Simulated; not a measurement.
# Tl2PdF6 (started from the K2PtCl6 type) (Fm-3m): how robust is the cRPA U?, part 2 of 2

What does U in Tl2PdF6 (started from the K2PtCl6 type) (Fm-3m) depend on besides the window?

Constrained RPA on LDA, plane waves, PAW.

So far. Step 3 (Changed: 2×2×2 mesh): On the Pd eg shell, screening brings the on-site interaction from 12.4 eV down to U = 4.11 eV. Step 4 (Changed: accuracy low): On the Pd eg shell, screening brings the on-site interaction from 12.3 eV down to U = 4.13 eV.

The structure was built from a prototype and need not be the compound's stable phase.

### Step 6. Changed: a wide Fermi-Dirac smearing

input.yaml

```yaml
crystal:
  lattice:
    - [4.12877816, 0.0, 4.12877816]
    - [4.12877816, 4.12877816, 0.0]
    - [0.0, 4.12877816, 4.12877816]
  atoms:
    - { symbol: Tl, position: [0.25, 0.25, 0.25] }
    - { symbol: Tl, position: [0.75, 0.75, 0.75] }
    - { symbol: Pd, position: [0.0, 0.0, 0.0] }
    - { symbol: F, position: [0.2300176981, 0.2300176981, 0.7699823019] }
    - { symbol: F, position: [0.7699823019, 0.7699823019, 0.2300176981] }
    - { symbol: F, position: [0.2300176981, 0.7699823019, 0.2300176981] }
    - { symbol: F, position: [0.7699823019, 0.2300176981, 0.7699823019] }
    - { symbol: F, position: [0.7699823019, 0.2300176981, 0.2300176981] }
    - { symbol: F, position: [0.2300176981, 0.7699823019, 0.7699823019] }
kpoints:
  mp_grid: { grid: [8, 8, 8] }
hamiltonian:
  xc: lda
scf:
  occupations: { method: fermi_dirac, width: 1.0 }
  n_extra_bands: 19
  max_iter: 150
  lower_state_search: "off"
output:
  crpa:
    kmesh: [4, 4, 4]
    target_bands: [c1, c2]
    projections: [{ species: Pd, l: d, shell: 4, orbitals: [dz2, dx2-y2] }]
```

Launch:

```
$ dft run input.yaml --threads 4 --pin off --max-ram 14745MiB --backend cpu --events-out ev --progress --plain --runs-dir out
```

Numbers of over 12 decimals in the logs are rounded to 6 here.

The program printed:

```text
scf.n_extra_bands = 19 over 43 filled bands (N_el = 86.0): the run solves 62 bands
Engine: dft, aarch64-unknown-linux-gnu
Pseudopotentials: kind: paw
Pseudopotential: Tl, paw, valence charge 13, recommended cutoff 420 eV (normal), Tl.paw
Pseudopotential: Pd, paw, valence charge 18, recommended cutoff 420 eV (normal), Pd.paw
Pseudopotential: F, paw, valence charge 7, recommended cutoff 420 eV (normal), F.paw
[...]
k-point 2: bands = [... 39 lower, 3.3899, 4.2174, 4.2174, 4.5106, 7.4367, 7.4367, 10.8820, 11.4603, ... 15 higher]
  k-point 28: bands = [... 39 lower, 3.7330, 4.5231, 4.9195, 4.9195, 7.0999, 7.4013, 9.4979, 9.8764, ... 15 higher]
Error: cRPA refused: cRPA: band v17 at k-index 0 must be full below output.crpa.target_bands = [c1, c2] or empty above, but its occupation deviates by 2.94e-3 of a full band (tolerance 1e-3). Include the band in the window or, for the tail of a fermi_dirac temperature, lower scf.occupations.width or leave the width out
[key lines of the parts left out:]
SCF converged after 7 iterations
Free energy (F): -33900.690680 eV
Fermi energy:    6.447343 eV
```

It took 6.3 s on 4 threads of Arm Neoverse V2, shared host; peak memory 0.75 GiB.

The self-consistent loop converged; the step after it was not made. The program's words: cRPA refused: cRPA: band v17 at k-index 0 must be full below output.crpa.target_bands = [c1, c2] or empty above, but its occupation deviates by 2.94e-3 of a full band (tolerance 1e-3). Include the band in the window or, for the tail of a fermi_dirac temperature, lower scf.occupations.width or leave the width out

The fault put into this input: a wide Fermi-Dirac smearing.

### Step 7. Changed: PBE

This step: constrained RPA on PBE, plane waves, PAW.

Changes to input.yaml since step 6:

```diff
@@ -18,5 +18,5 @@
 hamiltonian:
-  xc: lda
+  xc: pbe
 scf:
-  occupations: { method: fermi_dirac, width: 1.0 }
+  occupations: { method: gaussian, width: 0.08 }
   n_extra_bands: 19
```

The program printed:

```text
[...]
Crystal: 9 atoms, lattice volume = 140.765 Å³
Basis set: ecut = 420 eV, 2733 PW (Γ)
Bands: 62, of which v1, the nominal top of the filled ones, is band 43 counted from 1 (42 counted from 0)
Symmetry: 48 space group operations
[...]
k-points: 29 of 512
[...]
k-point 28: bands = [... 39 lower, 3.9058, 4.4580, 5.2588, 5.2588, 6.9627, 7.2360, 10.2316, 10.5930, ... 15 higher]
[...]
χ-basis size per q: N_G = 492..531
[...]
Site 2, 4D, 2 of 5 d orbitals (Wannier functions 1, 2; wannier90's mr 1, 4):
      screened: U = 4.2930 eV, U' = 3.5085 eV, J = 0.3923 eV
      screened, to within: U = 1.8e-2 eV, U' = 1.8e-2 eV, J = 1.8e-3 eV
      bare: V = 12.3194 eV, V' = 10.8331 eV, J = 0.7432 eV
[...]
[key lines of the parts left out:]
SCF converged after 7 iterations
Free energy (F): -34708.962952 eV
Fermi energy:    6.117891 eV
```

Elapsed: 67 s, on 4 threads; peak memory 1.2 GiB.

This step gave:

- U: 4.293 eV
- U prime (inter-orbital): 3.508 eV
- J: 0.3923 eV
- bare V: 12.32 eV
- bare J: 0.7432 eV
- stated bound on U: 0.01748 eV
- U over bare V: 0.3485
- electrons in the window: 0
- head of the constrained inverse dielectric matrix: 0.3178
- least eigenvalue of the projection's overlap: 0.4703
- target functions: 2
- bands in the sums: 90
- width of the target bands: 0.5295 eV
- weight of the projected orbitals in the window: 0.4799

On the Pd eg shell, screening brings the on-site interaction from 12.3 eV down to U = 4.29 eV.

### Step 8. Changed: volume -3 %

This step: constrained RPA on LDA, plane waves, PAW.

The cell differs from the one that the last finished run ended in (a 5.839 → 5.780 Å, b 5.839 → 5.780 Å, c 5.839 → 5.780 Å).

Changes to input.yaml since step 7:

```diff
@@ -2,5 +2,5 @@
   lattice:
-    - [4.12877816, 0.0, 4.12877816]
-    - [4.12877816, 4.12877816, 0.0]
-    - [0.0, 4.12877816, 4.12877816]
+    - [4.0870704786, 0.0, 4.0870704786]
+    - [4.0870704786, 4.0870704786, 0.0]
+    - [0.0, 4.0870704786, 4.0870704786]
   atoms:
@@ -18,3 +18,3 @@
 hamiltonian:
-  xc: pbe
+  xc: lda
 scf:
@@ -29 +29,6 @@
     projections: [{ species: Pd, l: d, shell: 4, orbitals: [dz2, dx2-y2] }]
+  local_orbitals:
+    kmesh: [8, 8, 8]
+    orbitals: [{ species: Pd, l: d, shell: 4, orbitals: [dz2, dx2-y2] }]
+    window: { bands: [c1, c2] }
+    seedname: lo
```

The program printed:

```text
[...]
Crystal: 9 atoms, lattice volume = 136.542 Å³
Basis set: ecut = 420 eV, 2685 PW (Γ)
Bands: 62, of which v1, the nominal top of the filled ones, is band 43 counted from 1 (42 counted from 0)
Symmetry: 48 space group operations
[...]
k-points: 29 of 512
[...]
k-point 28: bands = [... 39 lower, 3.9188, 4.5295, 5.3147, 5.3147, 7.0234, 7.3281, 10.0427, 10.4272, ... 15 higher]
[...]
χ-basis size per q: N_G = 468..531
[...]
Site 2, 4D, 2 of 5 d orbitals (Wannier functions 1, 2; wannier90's mr 1, 4):
      screened: U = 4.1792 eV, U' = 3.3986 eV, J = 0.3903 eV
      screened, to within: U = 1.7e-2 eV, U' = 1.7e-2 eV, J = 1.8e-3 eV
      bare: V = 12.3537 eV, V' = 10.8710 eV, J = 0.7414 eV
[...]
[key lines of the parts left out:]
SCF converged after 8 iterations
Free energy (F): -33897.525088 eV
Fermi energy:    6.170584 eV
```

Elapsed: 69 s, on 4 threads; peak memory 1.2 GiB.

Numbers from this step:

- U: 4.179 eV
- U prime (inter-orbital): 3.399 eV
- J: 0.3903 eV
- bare V: 12.35 eV
- bare J: 0.7414 eV
- stated bound on U: 0.01678 eV
- U over bare V: 0.3383
- electrons in the window: 0
- head of the constrained inverse dielectric matrix: 0.3020
- least eigenvalue of the projection's overlap: 0.4700
- target functions: 2
- bands in the sums: 90
- r.m.s. miss of the model bands: 6.99e-5 eV
- width of the target bands: 0.5944 eV
- weight of the projected orbitals in the window: 0.4790

On the Pd eg shell, screening brings the on-site interaction from 12.4 eV down to U = 4.18 eV.

### Step 9. Side by side

Times are wall times on 4 threads of Arm Neoverse V2, shared host, good to a factor of about two.

```tsv
run	bare V (eV)	U (eV)	J (eV)	bound on U (eV)	width (eV)	time
target window	12.27	4.172	0.388	0.0172	0.55	71 s
2×2×2 mesh	12.37	4.110	0.388	0.0174	0.55	13 s
accuracy low	12.27	4.133	0.384	0.1739	0.55	43 s
PBE	12.32	4.293	0.392	0.0175	0.53	67 s
volume -3 %	12.35	4.179	0.390	0.0168	0.59	69 s
```

### Step 10. Summary of results

| Item | Value |
| --- | --- |
| target window | U 4.17 eV, J 0.39 eV |
| 2×2×2 mesh | U 4.11 eV, J 0.39 eV |
| accuracy low | U 4.13 eV, J 0.38 eV |
| PBE | U 4.29 eV, J 0.39 eV |
| volume -3 % | U 4.18 eV, J 0.39 eV |

2×2×2 mesh moves U by −0.06 eV at 0.19 times the time. Accuracy low moves U by −0.04 eV (within the solver's bounds, for the mean over orbitals). PBE moves U by +0.12 eV. Volume -3 % moves U by +0.01 eV (within the solver's bounds, for the mean over orbitals). The printed bound covers the solver alone, not the mesh, and no denser mesh than the base was run. The parent state is non-magnetic and the interaction static (zero frequency); U depends on the window and the orbitals, so it belongs to this model alone. Spin-orbit coupling, which is strong for atoms this heavy, is left out.

[Paths, hosts, dates, memory and timing lines, banners, echoed tables and standing remarks are left out of the program output.]

[Logs are printed without paths, hosts, clocks, repeated set-up lines and the standing remarks that a program may print on its own settings, such as how far it seeks lower states.]

[Runs of the session that timed out or met a known fault of the program may be left out.]

[Hosts, paths, dates, database ids (printed as entryN), source tags and the programs' standing remarks are cut or masked in the printed files.]
